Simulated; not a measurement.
# From contact to tunnelling in a linear Se chain, part 2 of 5

Aim: how does the conductance of a linear Se chain fall as one bond is opened?

DFT PBEsol, plane waves, PAW; relaxation of a chain's period (the session's first sound run).

So far. Step 2 (Relaxation of atoms and period): The cell's length comes to 2.349 Å with no moment.

## (3) Bands of the perfect wire

This step: DFT PBEsol, plane waves, PAW; channels and complex bands of a perfect chain.

At the relaxed period the Bloch states of the perfect chain are found at each energy: those that move forward count the open channels, and those that decay describe how a disturbance dies away inside the wire itself. An energy step of 0.035 eV is under the 0.039 eV that the program asks for its thermal average at 300 K.

Input file input.yaml:

```yaml
crystal:
  lattice:
    - [7.5, 0.0, 0.0]
    - [0.0, 7.5, 0.0]
    - [0.0, 0.0, 2.3490238582]
  atoms:
    - { symbol: Se, position: [0.5, 0.5, 0.0] }
kpoints:
  mp_grid: { grid: [1, 1, 35] }
scf:
  occupations: { method: fermi_dirac, width: 0.05 }
hamiltonian:
  xc: pbesol
output:
  transmission:
    e_range: [-2, 2]
    de: 0.035
    kmesh: [1, 1]
    reduced_basis: true
    leads: [[0, 0]]
```

Run with:

```bash
> dft run input.yaml --threads 4 --pin off --max-ram 8192MiB --backend cpu --events-out ev --progress --plain --runs-dir out
```

Numbers of over 12 decimals in the logs are rounded to 6 here.

Log:

```text
[...]
Crystal: 1 atoms, lattice volume = 132.133 Å³
Basis set: ecut = 420 eV, 2583 PW (Γ)
Bands: 12, of which v1, the nominal top of the filled ones, is band 8 counted from 1 (7 counted from 0)
Symmetry: 16 space group operations
[...]
k-points: 18 of 35
[...]
SCF iter   1: F=—  HF=-5423.509041 eV  |F-HF|=—  |Δ(HF+E_count)|=         —  Δρ=2.75e-3  dr2=1.55e-2  ethr=1.77e-3  ⟨swp⟩=5.8  Hψ=1307  notcnv=0
[...]
SCF iter   6: F=-5423.506518 eV  HF=-5423.506518 eV  |F-HF|=2.66e-9  |Δ(HF+E_count)|=   2.14e-7  Δρ=9.94e-7  dr2=5.17e-10  ethr=3.14e-10  ⟨swp⟩=2.1  Hψ=940  notcnv=0
SCF 1 converged in 6 iterations: F = -5423.506518 eV  dr2 = 5.17e-10
[...]
transmission: 3 of 18 steps passed
transmission: 6 of 18 steps passed
[...]
transmission: 18 of 18 steps passed
SCF converged after 6 iterations
Free energy (F): -5423.506518 eV
[...]
Internal energy: -5423.499532 eV  (E = F + TS)
E sigma→0 (E₀):  -5423.503025 eV
Entropy (-TS):   -0.006985 eV (-6.985 meV/atom)
Fermi energy:    -2.965082 eV
[...]
--- Band table (eV; the first three rows and the last of 18) ---
  k-point 0: bands = [... 4 lower, -50.8278, -17.9029, -6.1746, -6.1746, 1.0024, 2.8064, 3.9247, 4.2801]
  k-point 1: bands = [... 4 lower, -50.8277, -17.8817, -6.1540, -6.1540, 1.0237, 2.8285, 3.9466, 4.3018]
  k-point 2: bands = [... 4 lower, -50.8276, -17.8180, -6.0923, -6.0923, 1.0871, 2.8947, 4.0122, 4.3668]
  k-point 17: bands = [... 4 lower, -50.8228, -12.5287, -9.6065, -1.9851, -1.9851, 4.4995, 4.4995, 7.3985]
--- Transmission ---
  basis      : 497 plane waves across, 3 finite elements along
  points     : 1, standing for a mesh of 1 x 1
  filling    : by the input's occupations and mesh, since the crystals that have channels conduct as metals do. If one of these is a semiconductor, that mesh has misplaced its level
  energies   : 115 from -2.000000 to 1.990000 eV about the Fermi level, 0.035000 eV apart; the leads are filled to 0.000000 eV, and channels, transmission and decay are at -0.005000 eV
  crystal 0  : Se1, at the sites [0, 0], period 2.3490 Å: whole cells are its period
    offset         : up to 0.0000 Å between an atom of the period and one for which it stands
    filled         : 1.0 meV over the level at which it is neutral
    channels       : 3.000000e0 a spin
    conductance    : 4.1323e14 S/m² at 300 K; may be off by some 0.0 % by where its bands' edges are placed, 0.0 % from the distance to neutral
```

Run time: 7 s. Hardware: 4 threads of Arm Neoverse V2, shared host; peak memory 0.4 GiB.

This step gave:

```
energy at zero smearing                                  : -5423.5030 eV
channels at the energy nearest the Fermi level, one spin : 3
conductance of the lead as this run defines it           : 3.000 G₀
band gap                                                 : 0 eV
```

The open channels of the lead, one spin by energy, zero at the Fermi level:

energy (eV), open channels of the lead, one spin and a bar from the least value:
```
   -2.000       3.00 ##############################
   -1.790       3.00 ##############################
   -1.615       3.00 ##############################
   -1.405       3.00 ##############################
   -1.195       3.00 ##############################
   -0.985       3.00 ##############################
   -0.810       3.00 ##############################
   -0.600       3.00 ##############################
   -0.390       3.00 ##############################
   -0.215       3.00 ##############################
   -0.005       3.00 ##############################
    0.205       3.00 ##############################
    0.415       3.00 ##############################
    0.590       3.00 ##############################
    0.800       3.00 ##############################
    1.010       1.00 
    1.185       1.00 
    1.395       1.00 
    1.605       1.00 
    1.815       1.00
```

The slowest values at each energy, most degenerate partners merged, listed up to 1.5 1/Å. The Im kz of the slowest decaying states by energy, zero at the Fermi level:

```csv
energy (eV),decay 1 (Å⁻¹),decay 2 (Å⁻¹),decay 3 (Å⁻¹),decay 4 (Å⁻¹)
-2.000,1.26,1.43,-,-
-1.790,1.24,1.41,-,-
-1.615,1.22,1.40,-,-
-1.405,1.20,1.38,1.49,-
-1.195,1.17,1.36,1.47,1.49
-0.985,1.15,1.34,1.45,1.47
-0.810,1.13,1.32,1.43,1.45
-0.600,1.10,1.30,1.41,1.44
-0.390,1.08,1.28,1.39,1.42
-0.215,1.05,1.26,1.38,1.40
-0.005,1.03,1.24,1.35,1.38
0.205,1.00,1.21,1.33,1.36
0.415,0.972,1.19,1.31,1.34
0.590,0.948,1.17,1.30,1.32
0.800,0.918,1.15,1.27,1.30
1.010,0.0311,0.887,1.12,1.25
1.185,0.120,0.861,1.10,1.23
1.395,0.170,0.828,1.08,1.21
1.605,0.205,0.794,1.05,1.19
1.815,0.231,0.758,1.02,1.16
```

By hand: the program gives 4.1323 × 10^14 S/m² over the cell's cross-section of 56.25 Å² = 5.625 × 10^-19 m², so one cell conducts 2.324 × 10^-4 S. Divided by G0 = 2e²/h = 7.748 × 10^-5 S this is 3.00 G0, a resistance of 4.30 kΩ.

At the computed energy nearest the Fermi level there are 3 channels a spin, and the thermal average gives 3.00 G₀.

## (4) The open system, stretch of the bond -0.2 Å

This step: DFT PBEsol, plane waves, PAW; transmission of a junction in a chain.

System of this step: linear Se chain. The cell holds 13 atoms: 13 Se. Cell: a = 7.500 Å, b = 7.500 Å, c = 30.337 Å, α = 90.0°, β = 90.0°, γ = 90.0°. Vacuum lies along a and b. The structure's axis is c.

The cell is now read as a scatterer between two semi-infinite leads, named by two sites one period apart. The scattering states in its self-consistent potential are matched to the leads' states at each energy. One point across is taken, as for a wire in vacuum.

Input file input.yaml:

```yaml
crystal:
  lattice:
    - [7.5, 0.0, 0.0]
    - [0.0, 7.5, 0.0]
    - [0.0, 0.0, 30.337310156]
  atoms:
    - { symbol: Se, position: [0.5, 0.5, 0.0] }
    - { symbol: Se, position: [0.5, 0.5, 0.077430196] }
    - { symbol: Se, position: [0.5, 0.5, 0.154860391] }
    - { symbol: Se, position: [0.5, 0.5, 0.232290587] }
    - { symbol: Se, position: [0.5, 0.5, 0.309720782] }
    - { symbol: Se, position: [0.5, 0.5, 0.387150978] }
    - { symbol: Se, position: [0.5, 0.5, 0.457988631] }
    - { symbol: Se, position: [0.5, 0.5, 0.535418827] }
    - { symbol: Se, position: [0.5, 0.5, 0.612849022] }
    - { symbol: Se, position: [0.5, 0.5, 0.690279218] }
    - { symbol: Se, position: [0.5, 0.5, 0.767709413] }
    - { symbol: Se, position: [0.5, 0.5, 0.845139609] }
    - { symbol: Se, position: [0.5, 0.5, 0.922569804] }
kpoints:
  mp_grid: { grid: [1, 1, 4] }
scf:
  occupations: { method: fermi_dirac, width: 0.05 }
hamiltonian:
  xc: pbesol
output:
  transmission:
    e_range: [-2, 2]
    de: 0.035
    kmesh: [1, 1]
    reduced_basis: true
    leads: [[12, 0]]
  dos: { projected: true, e_range: [-4, 3] }
  write_potential: true
  write_density: true
  volumetric_format: npy
```

Log:

```text
[...]
Crystal: 13 atoms, lattice volume = 1706.474 Å³
Basis set: ecut = 420 eV, 33429 PW (Γ)
Bands: 125, of which v1, the nominal top of the filled ones, is band 104 counted from 1 (103 counted from 0)
Symmetry: 16 space group operations
[...]
k-points: 3 of 4
[...]
SCF iter   1: F=—  HF=-70505.487440 eV  |F-HF|=—  |Δ(HF+E_count)|=         —  Δρ=2.93e-3  dr2=4.34e-1  ethr=1.77e-3  ⟨swp⟩=6.0  Hψ=1282  notcnv=0  defer=4
[...]
SCF iter   7: F=-70505.426909 eV  HF=-70505.426909 eV  |F-HF|=2.40e-8  |Δ(HF+E_count)|=   6.34e-7  Δρ=1.35e-6  dr2=5.98e-8  ethr=4.81e-11  ⟨swp⟩=10.7  Hψ=1373  notcnv=0
SCF 1 converged in 7 iterations: F = -70505.426909 eV  dr2 = 5.98e-8
[...]
transmission: 38 of 228 steps passed
transmission: 76 of 228 steps passed
[...]
transmission: 228 of 228 steps passed
WARN: The output density's exchange-correlation potential varies sharply where the density is thin. Do not read a vacuum level from v_tot or v_xc, or from such a field of the output density. On a cell that repeats whose density bears no net charge and no dipole along the vacuum's axis use v_es (v_loc + v_h of the components); under efield.dipole_correction with no amplitude use v_es + v_field, which holds any externa [...]
SCF converged after 7 iterations
Free energy (F): -70505.426909 eV
[...]
Internal energy: -70505.358830 eV  (E = F + TS)
E sigma→0 (E₀):  -70505.392870 eV
Entropy (-TS):   -0.068079 eV (-5.237 meV/atom)
Fermi energy:    -2.876674 eV
[...]
--- Band table (eV) ---
  k-point 0: bands = [... 100 lower, -3.8458, -3.8458, -2.8433, -2.8433, -2.8051, -2.8051, -2.0192, -2.0192, ... 17 higher]
  k-point 1: bands = [... 100 lower, -3.6200, -3.6200, -3.0854, -3.0854, -2.5750, -2.5750, -2.4525, -2.1483, ... 17 higher]
  k-point 2: bands = [... 100 lower, -3.3843, -3.3222, -3.3222, -3.2835, -3.0934, -2.3711, -2.3711, -2.3199, ... 17 higher]
--- Transmission ---
  basis      : 497 plane waves across, 38 finite elements along
  points     : 1, standing for a mesh of 1 x 1
[...]
crystal 0  : Se1, at the sites [12, 0], period 2.3490 Å, over 30.54 Å; its Hamiltonian steps by up to 17.4 meV
[...]
filled         : 12.2 meV under the level at which it is neutral
    channels       : 3.000000e0 a spin
[...]
junction   : crystal 0 to crystal 0, -1.87 to 26.12 Å
    transmission   : 2.928335e0 a spin
    error estimate : 5.533675e-4 a spin from the reduction of the transverse basis, at the most 2.433631e-3 at 0.905000 eV
    conductance    : 4.0336e14 S/m² at 300 K (4.0336e14 on every other energy)
    error estimate : 0.0 % from the energy spacing and 0.0 % from band edges of the leads and from resonances (wavevectors taken as independent; lower de), 0.0 % from the reduction of the transverse basis, 0.0 % from the steps of its leads' Hamiltonians or their offsets (lay more layers), 0.0 % from the distance to neutral
    resistance     : 5.9289e-5 Ω µm² beyond half of each lead's own
```

It took 35 s on 4 threads; peak memory 3 GiB; 2.2 min of CPU time.

This step gave:

```yaml
energy_at_zero_smearing: -70505.3929 eV
transmission_at_the_energy_nearest_the_fermi_level_one_spin: 2.928
step_of_the_lead_s_hamiltonian: 17.4 meV
conductance_of_the_junction: 2.928 G₀
```

The transmission, one spin by energy, zero at the Fermi level:

| energy (eV) | transmission, one spin |
| --- | --- |
| -2.00 | 2.76 |
| -1.90 | 2.78 |
| -1.79 | 2.79 |
| -1.69 | 2.79 |
| -1.58 | 2.80 |
| -1.48 | 2.81 |
| -1.37 | 2.82 |
| -1.23 | 2.83 |
| -1.12 | 2.85 |
| -1.02 | 2.86 |
| -0.92 | 2.86 |
| -0.81 | 2.87 |
| -0.70 | 2.88 |
| -0.60 | 2.88 |
| -0.49 | 2.89 |
| -0.39 | 2.90 |
| -0.28 | 2.91 |
| -0.18 | 2.92 |
| -0.07 | 2.92 |
| -0.01 | 2.93 |
| 0.07 | 2.93 |
| 0.14 | 2.93 |
| 0.17 | 2.93 |
| 0.28 | 2.93 |
| 0.38 | 2.92 |
| 0.48 | 2.90 |
| 0.59 | 2.87 |
| 0.69 | 2.83 |
| 0.80 | 2.79 |
| 0.91 | 2.75 |
| 1.01 | 0.953 |
| 1.11 | 0.952 |
| 1.22 | 0.952 |
| 1.36 | 0.951 |
| 1.47 | 0.951 |
| 1.57 | 0.950 |
| 1.68 | 0.950 |
| 1.78 | 0.949 |
| 1.89 | 0.949 |
| 1.99 | 0.948 |

Table of open channels of the lead, one spin by energy, zero at the Fermi level:

energy (eV), open channels of the lead, one spin and a bar from the least value:
```
    -2.00       3.00 ##############################
    -1.90       3.00 ##############################
    -1.79       3.00 ##############################
    -1.69       3.00 ##############################
    -1.58       3.00 ##############################
    -1.48       3.00 ##############################
    -1.37       3.00 ##############################
    -1.23       3.00 ##############################
    -1.12       3.00 ##############################
    -1.02       3.00 ##############################
    -0.92       3.00 ##############################
    -0.81       3.00 ##############################
    -0.70       3.00 ##############################
    -0.60       3.00 ##############################
    -0.49       3.00 ##############################
    -0.39       3.00 ##############################
    -0.28       3.00 ##############################
    -0.18       3.00 ##############################
    -0.07       3.00 ##############################
    -0.01       3.00 ##############################
     0.07       3.00 ##############################
     0.17       3.00 ##############################
     0.28       3.00 ##############################
     0.38       3.00 ##############################
     0.48       3.00 ##############################
     0.59       3.00 ##############################
     0.69       3.00 ##############################
     0.80       3.00 ##############################
     0.91       3.00 ##############################
     1.01       1.00 
     1.11       1.00 
     1.22       1.00 
     1.36       1.00 
     1.47       1.00 
     1.57       1.00 
     1.68       1.00 
     1.78       1.00 
     1.89       1.00 
     1.99       1.00
```

Projected DOS an atom over height of the atomic layer and energy from the Fermi level. Layers: Se Se Se Se Se Se Se Se Se Se Se Se Se (hydrogen named only where alone); broadened by a Gaussian of 0.15 eV, since few k-points sample the long cell.

Values in states/eV, 22 rows by 13 columns, each cell a mean:
```
0.16 0.12 0.15 0.15 0.15 0.15 0.15 0.15 0.12 0.16 0.10 0.16 0.10
0.53 0.63 0.66 0.77 0.80 0.80 0.77 0.66 0.63 0.53 0.58 0.51 0.58
1.01 1.03 1.05 1.19 1.27 1.27 1.19 1.05 1.03 1.01 1.15 1.13 1.15
1.00 0.92 0.83 0.86 0.89 0.89 0.86 0.83 0.92 1.00 1.16 1.18 1.16
0.89 0.94 0.77 0.66 0.62 0.62 0.66 0.77 0.94 0.89 0.76 0.62 0.76
0.76 0.84 0.71 0.62 0.63 0.63 0.62 0.71 0.84 0.76 0.71 0.60 0.71
0.56 0.77 0.84 0.68 0.57 0.57 0.68 0.84 0.77 0.56 0.72 0.85 0.72
0.57 0.66 0.74 0.54 0.57 0.57 0.54 0.74 0.66 0.57 0.59 0.76 0.59
0.74 0.55 0.82 0.66 0.57 0.57 0.66 0.82 0.55 0.74 0.76 0.56 0.76
0.83 0.60 0.89 0.75 0.63 0.63 0.75 0.89 0.60 0.83 0.84 0.62 0.84
0.81 0.64 0.62 0.81 0.49 0.49 0.81 0.62 0.64 0.81 0.49 0.88 0.49
0.86 0.69 0.68 0.83 0.55 0.55 0.83 0.68 0.69 0.86 0.53 0.96 0.53
0.60 1.03 0.59 1.04 0.55 0.55 1.04 0.59 1.03 0.60 1.02 0.61 1.02
0.61 0.97 0.61 0.99 0.55 0.55 0.99 0.61 0.97 0.61 0.97 0.62 0.97
1.03 0.94 0.77 1.23 0.58 0.58 1.23 0.77 0.94 1.03 0.72 1.18 0.72
1.21 0.78 1.17 1.32 0.61 0.61 1.32 1.17 0.78 1.21 1.07 0.96 1.07
1.08 0.93 1.68 1.38 0.55 0.55 1.38 1.68 0.93 1.08 1.35 1.17 1.35
1.51 1.95 2.05 1.19 0.51 0.51 1.19 2.05 1.95 1.51 1.52 1.63 1.52
2.25 2.17 1.51 0.74 0.64 0.64 0.74 1.51 2.17 2.25 2.02 1.88 2.02
0.82 0.70 0.54 0.76 2.50 2.50 0.76 0.54 0.70 0.82 0.88 0.92 0.88
0.17 0.22 0.34 0.87 3.04 3.04 0.87 0.34 0.22 0.17 0.19 0.22 0.19
0.14 0.18 0.23 0.30 0.64 0.64 0.30 0.23 0.18 0.14 0.17 0.20 0.17
```
Columns: height of the atomic layer (Å) from 2.35 to 30.3; rows upwards: energy from the Fermi level (eV) from -3.98 to 1.47.

By hand: the program gives 4.0336 × 10^14 S/m² over the cell's cross-section of 56.25 Å² = 5.625 × 10^-19 m², so one cell conducts 2.269 × 10^-4 S. Divided by G0 = 2e²/h = 7.748 × 10^-5 S this is 2.93 G0, a resistance of 4.41 kΩ.

The conductance is 2.93 G₀, with 3 channels a spin open in the lead. The lead's Hamiltonian steps by 17.4 meV, which the program lets pass, though it counts in the error estimate.

(Part 2 of 5 ends here.)

[Logs are printed without paths, hosts, clocks, repeated set-up lines and the standing remarks that a program may print on its own settings, such as how far it seeks lower states.]

[Hosts, paths, dates, database ids (printed as entryN), source tags and the programs' standing remarks are cut or masked in the printed files.]
